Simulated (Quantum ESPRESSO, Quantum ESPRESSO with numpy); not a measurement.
# Strain and the band edges of CeO2 (invented, started as CdI2), part 2 of 2

Wanted: volume and shear deformation potentials of CeO2 (invented, started as CdI2), with elastic constants from the same runs. The cell was relaxed beforehand at this level; its volume lies 24.8 % over that of the starting entry.

Quantum ESPRESSO 7.5; DFT PBE, scalar-relativistic, plane waves, SSSP efficiency pseudopotentials.

So far. Step 2 (Ground state): At this level the gap is 2.30 eV on the k-mesh of the self-consistent run, which can miss the band edges. Step 3 (Effective masses): The refined gap is 2.297 eV, within a few meV of the value on the ground-state mesh. Spin–orbit coupling is left out, and with these heavy atoms it can move the edges and change the masses.

## (9) Strained cell: along x, +1 %

bands.in

```
&control
  verbosity = 'high'
   calculation = 'bands'
   prefix = 'x'
   outdir = './tmp'
   pseudo_dir = './pseudo'
/
&system
  nbnd = 18
   ibrav = 0
   nat = 3
   ntyp = 2
   ecutwfc = 60.0
   ecutrho = 480.0
   occupations = 'fixed'
/
&electrons
  diago_full_acc = .true.
  diago_thr_init = 1.0d-9
   conv_thr = 1.0d-10
   mixing_beta = 0.7
   electron_maxstep = 100
/
ATOMIC_SPECIES
 Ce    140.1160  Ce.upf
 O      15.9990  O.upf
CELL_PARAMETERS angstrom
     3.657708062    0.000000000    0.000000000
    -1.828854031    3.136305051    0.000000000
     0.000000000    0.000000000    5.416138887
ATOMIC_POSITIONS crystal
 Ce     0.000000000   0.000000000   0.000000000
 O      0.332911615   0.665823231   0.165601742
 O      0.667088385   0.334176769   0.834398258
K_POINTS crystal
 7
   0.000000000  0.000000000  0.500000000 1
   0.500000000  0.500000000  0.000000000 1
   0.000000000  0.500000000  0.000000000 1
   0.500000000  0.000000000  0.000000000 1
  -0.431323089  0.215661545  0.500000000 1
  -0.215661544 -0.215661545  0.500000000 1
  -0.215661544  0.431323089  0.500000000 1
```

Command:

```bash
$ OMP_NUM_THREADS=1 mpirun -n 4 pw.x -nk 4 -in bands.in > bands.out
```

Log:

```text
[banner, memory and clock lines left out]
Program PWSCF v.7.5

     file Ce.upf: wavefunction(s)  6S 0P 5D 0D 4F 0F renormalized
     file O.upf: wavefunction(s)  2P renormalized

     Atomic positions and unit cell read from directory:
     ./tmp/x.save/

     Message from routine setup:
     using ibrav=0 with symmetry is DISCOURAGED, use correct ibrav instead

     G-vector sticks info

     bravais-lattice index     =            0
     lattice parameter (alat)  =       6.9121  a.u.
     unit-cell volume          =     419.2893 (a.u.)^3
[...]
-27.6238 -13.9464 -11.2650 -10.4888 -10.3864  -7.0697   1.9039   2.7015
[...]
7.0524   7.5275

          k = 0.0000 0.5831 0.0000 (  3274 PWs)   bands (ev):

[...]
7.0664   7.4909

          k = 0.5000 0.2916 0.0000 (  3276 PWs)   bands (ev):

[...]
7.0524   7.5275

     [... levels at further points cut ...]
          k =-0.2157 0.3773 0.3377 (  3284 PWs)   bands (ev):

   -27.6504 -13.4576 -12.3261 -10.5044  -8.9847  -7.8159   2.5052   2.7890
     2.8719   3.5771   4.0695   4.3175   6.7137   6.7644   6.8459   6.9635
     7.0604   7.2499

     XML data file, pseudopotentials, collected wavefunctions
```

The job ended after 3.6 s (4 MPI ranks of Arm Neoverse V2, shared host; peak memory 0.23 GiB; 14 s of CPU time).

From the highest filled level of the list; bands 1 to 12 are filled. Levels at the listed points:

```tsv
k1	k2	k3	band 10 (eV)	band 11 (eV)	band 12 (eV)	band 13 (eV)	band 14 (eV)	band 15 (eV)
0	0	0.5	-0.9323	-0.3335	-0.3035	2.248	2.454	2.463
0.5	0.5	0	-0.3617	-0.2718	-0.1676	2.385	2.403	2.493
0	0.5	0	-0.3775	-0.208	-0.1671	2.378	2.406	2.507
0.5	0	0	-0.3617	-0.2718	-0.1676	2.385	2.403	2.493
-0.4313	0.2157	0.5	-0.7071	-0.2875	-0.0184	2.393	2.452	2.522
-0.2157	-0.2157	0.5	-0.7403	-0.248	0	2.396	2.447	2.528
-0.2157	0.4313	0.5	-0.7403	-0.248	0	2.396	2.447	2.528
```

## (10) Deformation potentials

Levels of different cells share no zero. Differences between bands need none; single edges are taken against the potential at the nuclei.

This step: DFT PBE, scalar-relativistic, plane waves, SSSP efficiency pseudopotentials (Quantum ESPRESSO with numpy post-processing).

This step gave:

```
modulus for uniform scaling (Voigt)     : 66.8 GPa
conduction volume potential             : -1.386 eV, from the electrostatic potential at the nuclei
valence volume potential                : 1.407 eV, from the electrostatic potential at the nuclei
volume deformation potential of the gap : -2.793 eV, dE_gap/dlnV
```

Central differences at +-0.01; hydro per unit volume strain; mean over a degenerate set; potential at the nuclei: smooth potential under a Gaussian of 0.2 Å, mean over atoms; neither reference gives absolute potentials. Deformation, by row:

```tsv
strain	band	point	kx (Å⁻¹)	ky (Å⁻¹)	kz (Å⁻¹)	dE/d(strain), from the electrostatic potential at the nuclei (eV)	the same from the deepest semicore band (eV)	lowest branch less the mean (eV)	highest branch less the mean (eV)
hydro	conduction	A	0	0	-0.58	-1.386	-	-	-
hydro	conduction	M	-0.867	0.501	0	-1.548	-	-	-
hydro	valence	(0.22,0.22,-0.5)	-0.748	0	-0.58	1.407	-	-	-
```

One per cent more volume, by uniform scaling, moves the gap of 2.30 eV by -28 meV.

## (11) Ground state of the strained cell: along x, -1 %

A run of this session that gave no result, listed at the end.

This step: DFT PBE, scalar-relativistic, plane waves, SSSP efficiency pseudopotentials (Quantum ESPRESSO 7.5).

The cell differs from the one that the last finished run ended in (a 3.658 → 3.585 Å, b 3.631 → 3.612 Å, γ 120.2 → 119.8°).

relax.in

```
&control
   calculation = 'relax'
   prefix = 'x'
   outdir = './tmp'
   pseudo_dir = './pseudo'
   tprnfor = .true.
   tstress = .true.
   forc_conv_thr = 1.5d-04
   etot_conv_thr = 1.0d-06
   nstep = 40
/
&system
   ibrav = 0
   nat = 3
   ntyp = 2
   ecutwfc = 60.0
   ecutrho = 480.0
   occupations = 'fixed'
   nbnd = 14
/
&electrons
   conv_thr = 1.0d-10
   mixing_beta = 0.7
   electron_maxstep = 100
/
&ions
/
ATOMIC_SPECIES
 Ce    140.1160  Ce.upf
 O      15.9990  O.upf
CELL_PARAMETERS angstrom
     3.585278200    0.000000000    0.000000000
    -1.792639100    3.136305051    0.000000000
     0.000000000    0.000000000    5.416138887
ATOMIC_POSITIONS crystal
 Ce     0.000000000   0.000000000   0.000000000
 O      0.333333333   0.666666667   0.167208150
 O      0.666666667   0.333333333   0.832791850
K_POINTS automatic
 6 6 4 0 0 0
```

Command:

```bash
$ OMP_NUM_THREADS=1 mpirun -n 4 pw.x -nk 4 -in relax.in > relax.out
```

Log:

```text
[banner, memory and clock lines left out]
Program PWSCF v.7.5

     file Ce.upf: wavefunction(s)  6S 0P 5D 0D 4F 0F renormalized
     file O.upf: wavefunction(s)  2P renormalized
     Message from routine setup:
     using ibrav=0 with symmetry is DISCOURAGED, use correct ibrav instead

     G-vector sticks info

     bravais-lattice index     =            0
     lattice parameter (alat)  =       6.7752  a.u.
     unit-cell volume          =     410.9865 (a.u.)^3
     number of atoms/cell      =            3
     number of atomic types    =            2
     number of electrons       =        24.00
     number of Kohn-Sham states=           14
     kinetic-energy cutoff     =      60.0000  Ry
     charge density cutoff     =     480.0000  Ry
     scf convergence threshold =      1.0E-10
     mixing beta               =       0.7000
     number of iterations used =            8  plain     mixing
     energy convergence thresh.=      1.0E-06
     force convergence thresh. =      1.5E-04
     Exchange-correlation= SLA  PW   PBX  PBC
                           (   1   4   3   4   0   0   0)
     nstep                     =           40

     celldm(1)=   6.775194  celldm(2)=   0.000000  celldm(3)=   0.000000
     celldm(4)=   0.000000  celldm(5)=   0.000000  celldm(6)=   0.000000

     crystal axes: (cart. coord. in units of alat)
               a(1) = (   1.000000   0.000000   0.000000 )
               a(2) = (  -0.500000   0.874773   0.000000 )
               a(3) = (   0.000000   0.000000   1.510661 )

     reciprocal axes: (cart. coord. in units 2 pi/alat)
               b(1) = (  1.000000  0.571577 -0.000000 )
               b(2) = (  0.000000  1.143154  0.000000 )
               b(3) = (  0.000000 -0.000000  0.661962 )

     PseudoPot. # 1 for Ce read from file:
     ./pseudo/Ce.upf
     Pseudo is Projector augmented-wave + core cor, Zval = 12.0
     Shape of augmentation charge: BESSEL
     Using radial grid of 1102 points,  8 beta functions with:
                l(1) =   0
                l(2) =   0
                l(3) =   1
[...]
Q(r) pseudized with 0 coefficients

     PseudoPot. # 2 for O  read from file:
     ./pseudo/O.upf
     Pseudo is Projector augmented-wave + core cor, Zval =  6.0
     Shape of augmentation charge: BESSEL
     Using radial grid of 1095 points,  4 beta functions with:
[...]
l(3) =   1
                l(4) =   1
     Q(r) pseudized with 0 coefficients

     atomic species   valence    mass     pseudopotential
     Ce               12.00   140.11600     Ce( 1.00)
     O                 6.00    15.99900     O ( 1.00)

      4 Sym. Ops., with inversion, found

   Cartesian axes

     site n.     atom                  positions (alat units)
[...]
k =-0.5000-0.0953-0.3310 (  3216 PWs)   bands (ev):

[...]
k = 0.0000 0.1905-0.1655 (  3243 PWs)   bands (ev):

[...]
k = 0.0000 0.3811-0.1655 (  3218 PWs)   bands (ev):

[...]
k =-0.3333 0.1905-0.1655 (  3217 PWs)   bands (ev):

[...]
k =-0.3333 0.3811-0.1655 (  3225 PWs)   bands (ev):

   -27.3840 -13.5926 -12.1830 -10.2570  -9.0331  -7.3007   2.4261   3.0103
[...]
k = 0.5000-0.0953-0.1655 (  3229 PWs)   bands (ev):

   -27.3815 -13.6187 -12.1404 -10.2638  -9.0700  -7.2913   2.4329   3.0502
[...]
highest occupied, lowest unoccupied level (ev):     4.4176    6.7943

!    total energy              =    -565.78532869 Ry
     total all-electron energy =      -783.479114 Ry
[...]
The total energy is the sum of the following terms:
     one-electron contribution =     -79.70628551 Ry
     hartree contribution      =      53.62108146 Ry
     xc contribution           =     -28.69410141 Ry
     ewald contribution        =     -87.20462051 Ry
     one-center paw contrib.   =    -423.80140271 Ry

     convergence has been achieved in  31 iterations

     Forces acting on atoms (cartesian axes, Ry/au):

[...]
atom    2 type  2   force =     0.00000000    0.00023218    0.00061858
     atom    3 type  2   force =     0.00000000   -0.00023218   -0.00061858

     Total force =     0.000934     Total SCF correction =     0.000002

     Computing stress (Cartesian axis) and pressure

          total   stress  (Ry/bohr**3)                   (kbar)     P=        9.83
[...]
0.00000000   0.00005632   0.00000102            0.00        8.29        0.15
   0.00000000   0.00000102  -0.00000047            0.00        0.15       -0.07

     Energy error            =      1.6E-05 Ry
     Gradient error          =      6.2E-04 Ry/Bohr

     number of scf cycles    =   4
     number of bfgs steps    =   3

     energy             old  =    -565.7853128577 Ry
     energy             new  =    -565.7853286910 Ry

     CASE: energy            _new < energy            _old

     new trust radius        =       0.0029874008 bohr
     new conv_thr            =            4.1E-12 Ry

ATOMIC_POSITIONS (crystal)
[...]
O                0.3335713028        0.6671426067        0.1688176468
O                0.6664286972        0.3328573933        0.8311823532

     Writing config-only to output data dir ./tmp/x.save/ :
     XML data file
     NEW-OLD atomic charge density approx. for the potential

     per-process dynamical memory:    77.9 Mb

     Self-consistent Calculation

[...]
Threshold (ethr) on eigenvalues was too large:
     Diagonalizing with lowered threshold

[...]
total energy              =    -565.78533068 Ry
     estimated scf accuracy    <          1.3E-09 Ry

     iteration # 12     ecut=    60.00 Ry     beta= 0.70
     Davidson diagonalization with overlap
     ethr =  5.31E-12,  avg # of iterations =  6.1

     total energy              =    -565.78533068 Ry
     estimated scf accuracy    <          6.2E-10 Ry

     iteration # 13     ecut=    60.00 Ry     beta= 0.70
     Davidson diagonalization with overlap
     ethr =  2.58E-12,  avg # of iterations =  1.7
```

Elapsed: 3.7 min, on 4 MPI ranks; peak memory 0.18 GiB.

The run was cut off at the time limit before the relaxation met all its tests.

## (12) Ground state of the strained cell: along z, +1 %

A run of this session that gave no result, listed at the end.

The cell differs from the one that the last finished run ended in (a 3.658 → 3.621 Å, b 3.631 → 3.621 Å, c 5.416 → 5.470 Å, γ 120.2 → 120.0°).

relax.in: that of step 11 with these lines changed.

```diff
@@ -31,5 +31,5 @@
 CELL_PARAMETERS angstrom
-     3.585278200    0.000000000    0.000000000
-    -1.792639100    3.136305051    0.000000000
-     0.000000000    0.000000000    5.416138887
+     3.621493131    0.000000000    0.000000000
+    -1.810746566    3.136305051    0.000000000
+     0.000000000    0.000000000    5.470300276
 ATOMIC_POSITIONS crystal
```

Log:

```text
[banner, memory and clock lines left out]
Program PWSCF v.7.5

     file Ce.upf: wavefunction(s)  6S 0P 5D 0D 4F 0F renormalized
     file O.upf: wavefunction(s)  2P renormalized
     Message from routine setup:
     using ibrav=0 with symmetry is DISCOURAGED, use correct ibrav instead

     G-vector sticks info

     bravais-lattice index     =            0
     lattice parameter (alat)  =       6.8436  a.u.
     unit-cell volume          =     419.2893 (a.u.)^3
     number of atoms/cell      =            3
     number of atomic types    =            2
     number of electrons       =        24.00
     number of Kohn-Sham states=           14
     kinetic-energy cutoff     =      60.0000  Ry
     charge density cutoff     =     480.0000  Ry
     scf convergence threshold =      1.0E-10
     mixing beta               =       0.7000
     number of iterations used =            8  plain     mixing
     energy convergence thresh.=      1.0E-06
     force convergence thresh. =      1.5E-04
     Exchange-correlation= SLA  PW   PBX  PBC
                           (   1   4   3   4   0   0   0)
     nstep                     =           40

     celldm(1)=   6.843630  celldm(2)=   0.000000  celldm(3)=   0.000000
     celldm(4)=   0.000000  celldm(5)=   0.000000  celldm(6)=   0.000000

     crystal axes: (cart. coord. in units of alat)
               a(1) = (   1.000000   0.000000   0.000000 )
               a(2) = (  -0.500000   0.866025   0.000000 )
               a(3) = (   0.000000   0.000000   1.510510 )

     reciprocal axes: (cart. coord. in units 2 pi/alat)
               b(1) = (  1.000000  0.577350 -0.000000 )
               b(2) = (  0.000000  1.154701  0.000000 )
               b(3) = (  0.000000 -0.000000  0.662028 )

     PseudoPot. # 1 for Ce read from file:
     ./pseudo/Ce.upf
     Pseudo is Projector augmented-wave + core cor, Zval = 12.0
     Shape of augmentation charge: BESSEL
     Using radial grid of 1102 points,  8 beta functions with:
                l(1) =   0
                l(2) =   0
                l(3) =   1
[...]
Q(r) pseudized with 0 coefficients

     PseudoPot. # 2 for O  read from file:
     ./pseudo/O.upf
     Pseudo is Projector augmented-wave + core cor, Zval =  6.0
     Shape of augmentation charge: BESSEL
     Using radial grid of 1095 points,  4 beta functions with:
[...]
l(3) =   1
                l(4) =   1
     Q(r) pseudized with 0 coefficients

     atomic species   valence    mass     pseudopotential
     Ce               12.00   140.11600     Ce( 1.00)
     O                 6.00    15.99900     O ( 1.00)

     12 Sym. Ops., with inversion, found

   Cartesian axes

     site n.     atom                  positions (alat units)
[...]
Energy error            =      1.7E-05 Ry
     Gradient error          =      6.9E-04 Ry/Bohr

     number of scf cycles    =   4
     number of bfgs steps    =   3

     energy             old  =    -565.7856586279 Ry
     energy             new  =    -565.7856755093 Ry

     CASE: energy            _new < energy            _old

     new trust radius        =       0.0031930637 bohr
     new conv_thr            =            4.6E-12 Ry

ATOMIC_POSITIONS (crystal)
[...]
O                0.3333333330        0.6666666670        0.1655408797
O                0.6666666670        0.3333333330        0.8344591203

     Writing config-only to output data dir ./tmp/x.save/ :
     XML data file
     NEW-OLD atomic charge density approx. for the potential

     per-process dynamical memory:    76.8 Mb

     Self-consistent Calculation

[...]
Threshold (ethr) on eigenvalues was too large:
     Diagonalizing with lowered threshold

[...]
total energy              =    -565.78567773 Ry
[...]
iteration # 23     ecut=    60.00 Ry     beta= 0.70
     Davidson diagonalization with overlap
     ethr =  6.61E-13,  avg # of iterations =  3.4

     total energy              =    -565.78567773 Ry
     estimated scf accuracy    <          3.5E-11 Ry

     iteration # 24     ecut=    60.00 Ry     beta= 0.70
     Davidson diagonalization with overlap
     ethr =  1.46E-13,  avg # of iterations =  4.6

     End of self-consistent calculation

[...]
k = 0.0000-0.5774 0.0000 (  3274 PWs)   bands (ev):

[...]
k = 0.0000-0.5774 0.1655 (  3282 PWs)   bands (ev):

[...]
k = 0.0000-0.5774-0.3310 (  3296 PWs)   bands (ev):

[...]
k = 0.3333 0.5774 0.0000 (  3306 PWs)   bands (ev):

[...]
k = 0.3333 0.5774 0.1655 (  3273 PWs)   bands (ev):

[...]
k = 0.0000 0.1925-0.1655 (  3297 PWs)   bands (ev):

[...]
k = 0.0000 0.3849-0.1655 (  3292 PWs)   bands (ev):

   -27.6819 -13.5759 -11.8787 -10.3016  -9.7617  -7.4993   2.1044   2.3833
     3.1517   3.5216   4.0309   4.1809   6.7099   6.7346

          k =-0.1667 0.4811-0.1655 (  3284 PWs)   bands (ev):

   -27.6189 -13.7511 -12.3298 -10.4861  -9.2634  -7.5366   2.2539   2.8698
     3.3945   3.7542   3.9415   4.1621   6.7341   6.7856

     highest occupied, lowest unoccupied level (ev):     4.2101    6.5636

!    total energy              =    -565.78567773 Ry
     total all-electron energy =      -783.479463 Ry
     estimated scf accuracy    <          2.2E-12 Ry

     The total energy is the sum of the following terms:
     one-electron contribution =     -82.43704609 Ry
     hartree contribution      =      54.80000271 Ry
     xc contribution           =     -28.67716032 Ry
     ewald contribution        =     -85.66978770 Ry
     one-center paw contrib.   =    -423.80168632 Ry

     convergence has been achieved in  24 iterations

     Forces acting on atoms (cartesian axes, Ry/au):

[...]
atom    2 type  2   force =     0.00000000    0.00000000    0.00000069
     atom    3 type  2   force =     0.00000000    0.00000000   -0.00000069

     Total force =     0.000001     Total SCF correction =     0.000000

     Computing stress (Cartesian axis) and pressure
```

Run time: 3.3 min. Hardware: 4 MPI ranks; peak memory 0.18 GiB.

The run was cut off at the time limit before the relaxation met all its tests.

## (13) Results

| Item | Value |
| --- | --- |
| modulus for uniform scaling (Voigt) | 66.8 GPa |
| conduction volume potential | -1.386 eV, from the electrostatic potential at the nuclei |
| valence volume potential | 1.407 eV, from the electrostatic potential at the nuclei |
| volume deformation potential of the gap | -2.793 eV, dE_gap/dlnV |

What this shows: The gap changes by -2.79 eV per unit of uniform volume strain; no pressure coefficient is given, since the simple scheme used here fails for monoclinic and triclinic cells, for very soft cells and where levels near the edge can cross. Uniform shrinking of the cell opens the gap. Differences between bands need no reference. Shifts of a single edge depend on the reference, and the one used here is not absolute. Spin–orbit coupling is left out, which can shift and split bands of the heavier elements. The run has no spin, although the cell holds d or f elements that can carry moments. The structure was built on a prototype and is not known to exist; its stability against other structures was not tested. A valley off the symmetry points is so flat that its masses mean little at room temperature.

[Launcher and loader lines and one remark on files are left out of these logs.]

[Logs are printed without paths, hosts, clocks, repeated set-up lines and the standing remarks that a program may print on its own settings, such as how far it seeks lower states.]

[Hosts, paths, dates, database ids (printed as entryN), source tags and the programs' standing remarks are cut or masked in the printed files.]
